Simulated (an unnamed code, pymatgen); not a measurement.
**An unknown phase: cell and symmetry from its lines**

The list is the powder pattern of one crystalline phase, taken with neutrons of λ = 1.5402 Å. Its formula is ZrTiAl4.

Simulated with pymatgen: kinematic powder neutron diffraction, constant wavelength, bound coherent scattering lengths of natural elements, Lorentz factor 1/(sin² θ cos θ), nuclear scattering alone; no thermal factor. Listed are the 25 strongest lines between 10° and 110°.

| 2θ (°) | I |
| --- | --- |
| 14.441 | 42.0 |
| 27.504 | 100.0 |
| 37.609 | 49.7 |
| 40.913 | 59.1 |
| 43.605 | 30.9 |
| 50.008 | 33.9 |
| 50.638 | 21.2 |
| 50.999 | 25.8 |
| 56.777 | 24.6 |
| 61.877 | 37.8 |
| 66.522 | 43.6 |
| 67.050 | 13.8 |
| 72.325 | 34.7 |
| 74.507 | 23.2 |
| 75.510 | 41.9 |
| 81.626 | 21.7 |
| 82.604 | 24.0 |
| 88.692 | 19.3 |
| 90.987 | 24.0 |
| 95.175 | 29.9 |
| 96.637 | 21.1 |
| 100.659 | 25.8 |
| 103.791 | 32.5 |
| 105.160 | 22.4 |
| 109.541 | 14.3 |

Find the lattice, the cell and the symmetry.

A cell with hexagonal axes accounts for every line: 1/d² = 4(h² + hk + k²)/(3a²) + l²/c². Least squares over the listed lines gives 4/(3a²) = 0.068654 and 1/c² = 0.026637 Å⁻².

| 2θ (°) | 1/d² obs | hkl | 1/d² calc |
| --- | --- | --- | --- |
| 14.441 | 0.02664 | 001 | 0.02664 |
| 27.504 | 0.09529 | 101 | 0.09529 |
| 37.609 | 0.17520 | 102 | 0.17520 |
| 40.913 | 0.20596 | 110 | 0.20596 |
| 43.605 | 0.23260 | 111 | 0.23260 |
| 50.008 | 0.30125 | 201 | 0.30125 |
| 50.638 | 0.30839 | 103 | 0.30838 |
| 50.999 | 0.31251 | 112 | 0.31251 |
| 56.777 | 0.38116 | 202 | 0.38116 |
| 61.877 | 0.44569 | 113 | 0.44569 |
| 66.522 | 0.50721 | 211 | 0.50721 |
| 67.050 | 0.51435 | 203 | 0.51434 |
| 72.325 | 0.58712 | 212 | 0.58712 |
| 74.507 | 0.61789 | 300 | 0.61788 |
| 75.510 | 0.63214 | 114 | 0.63215 |
| 81.626 | 0.72031 | 213 | 0.72031 |
| 82.604 | 0.73457 | 105 | 0.73457 |
| 88.692 | 0.82385 | 220 | 0.82384 |

(The table shows the first 18 lines; the rest index alike.) Cell: a = 4.4069 Å, c = 6.1272 Å; volume 103.1 Å³.

In the true structure no condition holds for general hkl: the lattice is primitive. The space group sets no further condition on zones or rows. Absences alone leave P3, P-3, P312, P321, P3m1, P31m, P-31m, P-3m1, P6, P-6, P6/m, P622, P6mm, P-6m2, P-62m and P6/mmm; intensities must choose among them.

In the model, 1 formula unit of ZrTiAl4 fills the cell, 17.2 Å³ a site, density 3.98 g/cm³.

The structure behind the pattern is ZrTiAl4 in P6/mmm (no. 191):

| site | atom | x | y | z |
| --- | --- | --- | --- | --- |
| 1b | Zr | 0 | 0 | 1/2 |
| 1a | Ti | 0 | 0 | 0 |
| 4h | Al | 2/3 | 1/3 | 0.2370 |

The structure is made up (other elements in a known structure type) and was relaxed with DFT (PBE) in that symmetry; it need not be stable.

Measured cost of the runs behind these results (ZrTiAl4), all on 4 threads of AMD EPYC 7B13 (Zen 3), shared host:

| program | run | level | atoms | k-mesh | cutoff | wall time |
| --- | --- | --- | --- | --- | --- | --- |
| pymatgen | neutron powder pattern | – | – | – | – | 1.4 s |
| unnamed code | cell relaxation | PBE | 6 | 8×8×4 | 420 eV | 12 s |

[A formula made up here can match a known compound.]
